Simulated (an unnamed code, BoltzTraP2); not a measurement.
# BaCaS2 (invented, CuAu-ordered zincblende type): deformation potentials from strained cells

What does a small strain do to the gap and valleys of BaCaS2 (invented, CuAu-ordered zincblende type)? The cell was relaxed beforehand at this level; its volume lies 7.1 % under that of the starting entry.

Calculated with the unnamed code; DFT PBE, scalar-relativistic, plane waves, PAW.

## 1. The starting structure

Symmetry: P-4m2, No. 115, tetragonal system. Conventional cell: a = 4.748 Å, b = 4.748 Å, c = 6.547 Å, α = 90.00°, β = 90.00°, γ = 90.00°. Nearest to Ca lie 4 S at 2.76 Å. Nearest to Ba lie 4 S at 3.02 Å. S has 2 Ca at 2.76 Å and 2 Ba at 3.02 Å nearest. Farther neighbours and most contacts between anions are not listed.

Structure file:

```cif
data_structure
_symmetry_space_group_name_H-M 'P 1'
_symmetry_Int_Tables_number 1
_cell_length_a 4.7479
_cell_length_b 4.7479
_cell_length_c 6.5468
_cell_angle_alpha 90.000
_cell_angle_beta 90.000
_cell_angle_gamma 90.000
_cell_volume 147.58
loop_
_atom_site_label
_atom_site_type_symbol
_atom_site_fract_x
_atom_site_fract_y
_atom_site_fract_z
_atom_site_occupancy
Ca1 Ca 0.00000 0.00000 0.00000 1
Ba2 Ba 0.50000 0.50000 0.50000 1
S3 S 0.00000 0.50000 0.21534 1
S4 S 0.50000 0.00000 0.78466 1
```

## 2. Tighter thresholds

The runs that follow take small differences, which need a base closer to rest than an ordinary relaxation gives.

input.yaml reads:

```yaml
crystal:
  lattice:
    - [4.7479393658, 0.0, 0.0]
    - [0.0, 4.7479393658, 0.0]
    - [0.0, 0.0, 6.5468328124]
  atoms:
    - { symbol: Ca, position: [0.0, 0.0, 0.0] }
    - { symbol: Ba, position: [0.5, 0.5, 0.5] }
    - { symbol: S, position: [0.0, 0.5, 0.2153423656] }
    - { symbol: S, position: [0.5, 0.0, 0.7846576344] }
kpoints:
  mp_grid: { grid: [6, 6, 4] }
hamiltonian:
  xc: pbe
scf:
  occupations: { method: fixed }
output:
  forces: true
  stress: true
  eigenvalues: true
relax:
  adjacent_minimum: "off"
  f_tol: 0.001
  max_steps: 60
  cell: { stress_tol: 0.01 }
```

The run is started by

```
$ dft run input.yaml --threads 2 --pin off --max-ram 5120MiB --backend cpu --events-out ev --progress --plain --runs-dir out
```

Numbers of over 12 decimals in the logs are rounded to 6 here.

Log:

```text
Engine: dft, x86_64-unknown-linux-gnu
Pseudopotentials: kind: paw
Pseudopotential: Ca, paw, valence charge 10, recommended cutoff 420 eV (normal), Ca.paw
Pseudopotential: Ba, paw, valence charge 10, recommended cutoff 420 eV (normal), Ba.paw
Pseudopotential: S, paw, valence charge 6, recommended cutoff 420 eV (normal), S.paw
Functional definition: PBE
  parameter kappa = 0.804
[...]
F+E_penalty+E_count = -9578.03586256 eV   max|allowed force component| = 7.799e-4 eV/Å   (the final SCF, on the basis selected at the relaxed cell)
  cell:  # Å, volume = 147.5848 Å³
    - [4.7479393658, 0.0, 0.0]
    - [0.0, 4.7479393658, 0.0]
    - [0.0, 0.0, 6.5468328124]
  atoms:
    - { symbol: Ca, position: [0.0, 0.0, 0.0] }
    - { symbol: Ba, position: [0.5, 0.5, 0.5] }
    - { symbol: S, position: [0.0, 0.5, 0.215342] }
    - { symbol: S, position: [0.5, 0.0, 0.7846576344] }
[key lines of the parts left out:]
SCF converged after 7 iterations
Free energy (F): -9578.035863 eV
Fermi energy:    3.404536 eV
P = ⅓ Tr σ = -0.0020 GPa (-0.020 kbar)
```

It took 9.4 s on 2 threads of Intel Xeon Platinum 8259CL at 2.50GHz (Skylake/Cascade Lake), shared host; peak memory 0.48 GiB; 18 s of CPU time.

Little changed from the start: no atom moved by 0.005 Å and no cell edge by 0.1 %.

Numbers from this step:

```yaml
free_energy: -9578.0359 eV
pressure: -0.001981 GPa
energy_per_atom: -2394.5090 eV
volume_per_atom: 36.90 Å³
vbm_k: -0.5, -0.5, 0
cbm_k: 0, 0, 0
gap_on_the_ground_state_mesh: 2.467 eV
direct_gap_on_the_ground_state_mesh: 3.012 eV
```

## 3. Curvature at the band edges

Central differences along 13 directions give the curvature at each extremum. Two step lengths are used, which the caption names.

input.yaml, the sections that differ from step 2:

```yaml
scf:
  occupations: { method: gaussian, width: 0.01 }
  n_extra_bands: 10
output:
  eigenvalues: true
  eigenstates:
    kpoints:
      - [0.0, 0.0, 0.0]
      - [0.006045264, 0.0, 0.0]
      - [0.0, 0.006045264, 0.0]
      - [0.0, 0.0, 0.008335686]
      - [0.004274647, 0.004274647, 0.0]
      - [0.004274647, -0.004274647, 0.0]
      - [0.004274647, 0.0, 0.00589422]
      - [0.004274647, 0.0, -0.00589422]
      [... 257 more points cut here ...]
checkpoint:
  read: start.run
  write: ck
  compress: false
  write_wavefunctions: false
  write_every: 100000
# crystal, kpoints, hamiltonian: as in step 2
# relax: removed
```

Log:

```text
Warning: checkpoint.read: basis.xc_grid differs: saved 2, current 1 (points along each axis for each point of the dense box; where the key is left out runs that use forces, runs that use the stress, dielectric runs by a finite field, finite-displacement phonons, runs of phonons.displacement_patterns under a GGA or a meta-GGA, phonons by method: dfpt, dielectric runs by the response, runs on support functions, runs on [...]
[...]
--- Band table (eV; the first three rows and the last of 30) ---
  k-point 0: bands = [... 12 lower, 2.4421, 2.5192, 2.8591, 2.8591, 5.8717, 6.4983, 7.8908, 8.2382, ... 6 higher]
  k-point 1: bands = [... 12 lower, 2.4181, 2.4181, 2.8718, 2.8718, 6.3354, 6.6846, 7.7554, 8.3477, ... 6 higher]
  k-point 2: bands = [... 12 lower, 2.3957, 2.3957, 2.8829, 2.8829, 6.9415, 7.1303, 7.3237, 8.5261, ... 6 higher]
  k-point 29: bands = [... 12 lower, 2.5695, 2.6890, 2.9235, 2.9235, 6.6242, 6.6242, 7.0532, 8.2941, ... 6 higher]
[key lines of the parts left out:]
SCF converged after 3 iterations
Free energy (F): -9578.035984 eV
Fermi energy:    4.638141 eV
```

It took 32 s on 2 threads; peak memory 0.78 GiB; 63 s of CPU time.

This step gave:

- free energy: -9578.0360 eV
- gap: 2.467 eV
- direct gap on the ground-state mesh: 3.013 eV
- least direct gap at the extrema: 3.013 eV

Principal masses from central differences at 0.008 and 0.03 1/Å; none where several bands meet, where no mass tensor could be fitted or where the gap at the point is too small for a parabola. Band extrema:

```
      band          point      k1    k2    k3  valleys in the zone  degeneracy  E - E_VBM (eV)  direct gap there (eV)  m1 (m_e)  m2 (m_e)  m3 (m_e)  DOS mass of one valley (m_e)  conductivity mass (m_e)  non-parabolicity (1/eV)
conduction              Γ       0     0     0                    1           1           2.467                  3.013     0.391     0.391     0.402                         0.395                    0.395                        -
conduction              A    -0.5  -0.5  -0.5                    1           2            3.22                  3.701         -         -         -                             -                        -                        -
conduction  (0.31,-0.5,0)  0.3127  -0.5     0                    4           1            3.24                  3.344     0.948      1.58      3.45                          1.73                     1.52                        -
   valence              M    -0.5  -0.5     0                    1           1               0                  3.327     0.891      2.18      2.18                          1.62                     1.47                        -
   valence              Z       0     0  -0.5                    1           2         -0.5217                  4.059         -         -         -                             -                        -                        -
```

The refined gap is 2.467 eV, within a few meV of the value on the ground-state mesh. Spin–orbit coupling is left out, and with these heavy atoms it can move the edges and change the masses.

## 4. Strained cell: uniform, +0.5 %

Uniform scaling of the cell gives the volume potentials and the stiffness against it.

The cell differs from the one that the last finished run ended in (a 4.748 → 4.772 Å, b 4.748 → 4.772 Å, c 6.547 → 6.580 Å).

input.yaml reads:

```yaml
crystal:
  lattice:
    - [4.7716790626, 0.0, 0.0]
    - [0.0, 4.7716790626, 0.0]
    - [0.0, 0.0, 6.5795669765]
  atoms:
    - { symbol: Ca, position: [0.0, 0.0, 0.0] }
    - { symbol: Ba, position: [0.5, 0.5, 0.5] }
    - { symbol: S, position: [0.0, 0.5, 0.2153423656] }
    - { symbol: S, position: [0.5, 0.0, 0.7846576344] }
kpoints:
  mp_grid: { grid: [6, 6, 4] }
hamiltonian:
  xc: pbe
scf:
  occupations: { method: gaussian, width: 0.01 }
  n_extra_bands: 7
output:
  forces: true
  stress: true
  eigenvalues: true
  eigenstates: { kpoints: [[0.0, 0.0, 0.0], [0.5, 0.5, 0.0]] }
  write_potential: true
  volumetric_format: npy
relax:
  adjacent_minimum: "off"
  f_tol: 0.002
  max_steps: 30
```

Log:

```text
[...]
k-point 29: bands = [... 12 lower, 2.4736, 2.5885, 2.8154, 2.8154, 6.5136, 6.5136, 6.9401, 8.1521, ... 3 higher]
--- Relaxed structure (3 steps of the walk, 3 accepted, 0 SCFs on fresh bases) ---
  F+E_penalty+E_count = -9578.03250621 eV   max|allowed force component| = 8.494e-6 eV/Å
  atoms:
    - { symbol: Ca, position: [0, 0.0, 0.0] }
    - { symbol: Ba, position: [0.5, 0.5, 0.5] }
    - { symbol: S, position: [0, 0.5, 0.215666] }
    - { symbol: S, position: [0.5, 0.0, 0.784334] }
[key lines of the parts left out:]
SCF converged after 4 iterations
Free energy (F): -9578.032506 eV
Fermi energy:    4.510640 eV
P = ⅓ Tr σ = -0.4750 GPa (-4.750 kbar)
```

It took 14 s on 2 threads; peak memory 0.48 GiB; 28 s of CPU time.

No atom moved by 0.005 Å in the relaxation.

From the run's Fermi level; bands 1 to 16 are filled. Levels at the listed points:

```
 k1   k2  k3  band 14 (eV)  band 15 (eV)  band 16 (eV)  band 17 (eV)  band 18 (eV)  band 19 (eV)
  0    0   0        -2.081        -1.755        -1.755         1.227         1.877          3.25
0.5  0.5   0         -1.76         -1.76        -1.227         2.102         2.102         2.455
```

The pressure is -0.47 GPa.

## 5. Strained cell: uniform, -0.5 %

The opposite sign, so that central differences cancel the even orders.

The cell differs from the one that the last finished run ended in (a 4.772 → 4.724 Å, b 4.772 → 4.724 Å, c 6.580 → 6.514 Å).

Changes to input.yaml since step 4:

```diff
@@ -2,5 +2,5 @@
   lattice:
-    - [4.7716790626, 0.0, 0.0]
-    - [0.0, 4.7716790626, 0.0]
-    - [0.0, 0.0, 6.5795669765]
+    - [4.724199669, 0.0, 0.0]
+    - [0.0, 4.724199669, 0.0]
+    - [0.0, 0.0, 6.5140986483]
   atoms:
```

Log:

```text
[...]
Crystal: 4 atoms, lattice volume = 145.382 Å³
Basis set: ecut = 420 eV, 2813 PW (Γ), exchange–correlation on 64×64×90 points (8 copies of the dense FFT grid, shifted against one another)
Bands: 23, of which v1, the nominal top of the filled ones, is band 16 counted from 1 (15 counted from 0)
Symmetry: 8 space group operations
[...]
k-point 29: bands = [... 12 lower, 2.6673, 2.7920, 3.0343, 3.0343, 6.7361, 6.7361, 7.1674, 8.4390, ... 3 higher]
--- Relaxed structure (3 steps of the walk, 3 accepted, 0 SCFs on fresh bases) ---
  F+E_penalty+E_count = -9578.03246864 eV   max|allowed force component| = 4.114e-5 eV/Å
  atoms:
    - { symbol: Ca, position: [0, 0.0, 0.0] }
    - { symbol: Ba, position: [0.5, 0.5, 0.5] }
    - { symbol: S, position: [0, 0.5, 0.214979] }
    - { symbol: S, position: [0.5, 0.0, 0.785021] }
[key lines of the parts left out:]
SCF converged after 4 iterations
Free energy (F): -9578.032469 eV
Fermi energy:    4.768134 eV
P = ⅓ Tr σ = 0.5023 GPa (5.023 kbar)
```

Wall time 14 s (2 threads); peak memory 0.49 GiB; 28 s of CPU time.

Hardly anything moved in the relaxation; the energy changed by under 0.2 meV an atom.

From the run's Fermi level; bands 1 to 16 are filled. Levels at the listed points:

```
 k1   k2  k3  band 14 (eV)  band 15 (eV)  band 16 (eV)  band 17 (eV)  band 18 (eV)  band 19 (eV)
  0    0   0        -2.157        -1.803        -1.803         1.239         1.842         3.254
0.5  0.5   0        -1.808        -1.808        -1.239         2.085         2.085         2.429
```

The pressure is 0.50 GPa.

## 6. Strained cell: along x, +0.5 %

A stretch along x gives the potentials and stresses for that axis.

The cell differs from the one that the last finished run ended in (a 4.724 → 4.772 Å, b 4.724 → 4.748 Å, c 6.514 → 6.547 Å).

Changes to input.yaml since step 5:

```diff
@@ -2,5 +2,5 @@
   lattice:
-    - [4.724199669, 0.0, 0.0]
-    - [0.0, 4.724199669, 0.0]
-    - [0.0, 0.0, 6.5140986483]
+    - [4.7716790626, 0.0, 0.0]
+    - [0.0, 4.7479393658, 0.0]
+    - [0.0, 0.0, 6.5468328124]
   atoms:
```

Log:

```text
[...]
Crystal: 4 atoms, lattice volume = 148.323 Å³
Basis set: ecut = 420 eV, 2925 PW (Γ), exchange–correlation on 64×64×90 points (8 copies of the dense FFT grid, shifted against one another)
Bands: 23, of which v1, the nominal top of the filled ones, is band 16 counted from 1 (15 counted from 0)
Symmetry: 4 space group operations
[...]
k-point 47: bands = [... 12 lower, 2.5359, 2.6583, 2.8876, 2.8902, 6.5865, 6.5899, 7.0138, 8.2434, ... 3 higher]
--- Relaxed structure (4 steps of the walk, 3 accepted, 0 SCFs on fresh bases) ---
  F+E_penalty+E_count = -9578.03534821 eV   max|allowed force component| = 5.783e-5 eV/Å
  atoms:
    - { symbol: Ca, position: [0.0, 0.0, -0.000463594] }
    - { symbol: Ba, position: [0.5, 0.5, 0.499426] }
    - { symbol: S, position: [0.0, 0.5, 0.215834] }
    - { symbol: S, position: [0.5, 0.0, 0.785203] }
[key lines of the parts left out:]
SCF converged after 5 iterations
Free energy (F): -9578.035348 eV
Fermi energy:    4.595499 eV
P = ⅓ Tr σ = -0.1673 GPa (-1.673 kbar)
```

It took 26 s on 2 threads; peak memory 0.53 GiB; 51 s of CPU time.

Hardly anything moved in the relaxation; the energy changed by under 0.2 meV an atom.

From the run's Fermi level; bands 1 to 16 are filled. Levels at the listed points:

```
 k1   k2  k3  band 14 (eV)  band 15 (eV)  band 16 (eV)  band 17 (eV)  band 18 (eV)  band 19 (eV)
  0    0   0        -2.105         -1.78        -1.766         1.231          1.87         3.255
0.5  0.5   0        -1.776        -1.773        -1.231         2.087         2.104         2.446
```

## 7. Strained cell: along x, -0.5 %

The opposite sign, so that central differences cancel the even orders.

The cell differs from the one that the last finished run ended in (a 4.772 → 4.724 Å).

Changes to input.yaml since step 6:

```diff
@@ -2,3 +2,3 @@
   lattice:
-    - [4.7716790626, 0.0, 0.0]
+    - [4.724199669, 0.0, 0.0]
     - [0.0, 4.7479393658, 0.0]
```

Log:

```text
[...]
Crystal: 4 atoms, lattice volume = 146.847 Å³
Basis set: ecut = 420 eV, 2877 PW (Γ), exchange–correlation on 64×64×90 points (8 copies of the dense FFT grid, shifted against one another)
Bands: 23, of which v1, the nominal top of the filled ones, is band 16 counted from 1 (15 counted from 0)
Symmetry: 4 space group operations
[...]
k-point 47: bands = [... 12 lower, 2.6031, 2.7201, 2.9571, 2.9597, 6.6584, 6.6617, 7.0921, 8.3451, ... 3 higher]
--- Relaxed structure (4 steps of the walk, 3 accepted, 0 SCFs on fresh bases) ---
  F+E_penalty+E_count = -9578.03535812 eV   max|allowed force component| = 5.074e-4 eV/Å
  atoms:
    - { symbol: Ca, position: [0.0, 0.0, 0.000470397] }
    - { symbol: Ba, position: [0.5, 0.5, 0.500588] }
    - { symbol: S, position: [0.0, 0.5, 0.214803] }
    - { symbol: S, position: [0.5, 0.0, 0.784139] }
[key lines of the parts left out:]
SCF converged after 5 iterations
Free energy (F): -9578.035358 eV
Fermi energy:    4.680806 eV
P = ⅓ Tr σ = 0.1656 GPa (1.656 kbar)
```

Run time: 26 s. Hardware: 2 threads; peak memory 0.54 GiB; 51 s of CPU time.

Hardly anything moved in the relaxation; the energy changed by under 0.2 meV an atom.

From the run's Fermi level; bands 1 to 16 are filled. Levels at the listed points:

```
 k1   k2  k3  band 14 (eV)  band 15 (eV)  band 16 (eV)  band 17 (eV)  band 18 (eV)  band 19 (eV)
  0    0   0        -2.132        -1.792        -1.777         1.236          1.85          3.25
0.5  0.5   0        -1.795        -1.792        -1.236         2.083         2.101         2.439
```

## 8. Strained cell: along z, +0.5 %

A stretch along z gives the potentials and stresses for that axis.

The cell differs from the one that the last finished run ended in (a 4.724 → 4.748 Å, c 6.547 → 6.580 Å).

Changes to input.yaml since step 7:

```diff
@@ -2,5 +2,5 @@
   lattice:
-    - [4.724199669, 0.0, 0.0]
+    - [4.7479393658, 0.0, 0.0]
     - [0.0, 4.7479393658, 0.0]
-    - [0.0, 0.0, 6.5468328124]
+    - [0.0, 0.0, 6.5795669765]
   atoms:
```

Log:

```text
[...]
Crystal: 4 atoms, lattice volume = 148.323 Å³
Basis set: ecut = 420 eV, 2893 PW (Γ), exchange–correlation on 64×64×90 points (8 copies of the dense FFT grid, shifted against one another)
Bands: 23, of which v1, the nominal top of the filled ones, is band 16 counted from 1 (15 counted from 0)
Symmetry: 8 space group operations
[...]
k-point 29: bands = [... 12 lower, 2.5399, 2.6493, 2.8837, 2.8837, 6.5848, 6.5848, 7.0175, 8.2527, ... 3 higher]
--- Relaxed structure (3 steps of the walk, 3 accepted, 0 SCFs on fresh bases) ---
  F+E_penalty+E_count = -9578.03548384 eV   max|allowed force component| = 1.064e-5 eV/Å
  atoms:
    - { symbol: Ca, position: [0, 0.0, 0.0] }
    - { symbol: Ba, position: [0.5, 0.5, 0.5] }
    - { symbol: S, position: [0, 0.5, 0.215679] }
    - { symbol: S, position: [0.5, 0.0, 0.784321] }
[key lines of the parts left out:]
SCF converged after 4 iterations
Free energy (F): -9578.035484 eV
Fermi energy:    4.594793 eV
P = ⅓ Tr σ = -0.1563 GPa (-1.563 kbar)
```

Run time: 14 s. Hardware: 2 threads; peak memory 0.49 GiB; 28 s of CPU time.

From the run's Fermi level; bands 1 to 16 are filled. Levels at the listed points:

```
 k1   k2  k3  band 14 (eV)  band 15 (eV)  band 16 (eV)  band 17 (eV)  band 18 (eV)  band 19 (eV)
  0    0   0        -2.108        -1.767        -1.767         1.232         1.858         3.246
0.5  0.5   0        -1.779        -1.779        -1.232         2.099         2.099         2.448
```

(Continued in part 2 of 2.)

[Launcher and loader lines and one remark on files are left out of these logs.]

[Logs are printed without paths, hosts, clocks, repeated set-up lines and the standing remarks that a program may print on its own settings, such as how far it seeks lower states.]

[Hosts, paths, dates, database ids (printed as entryN), source tags and the programs' standing remarks are cut or masked in the printed files.]
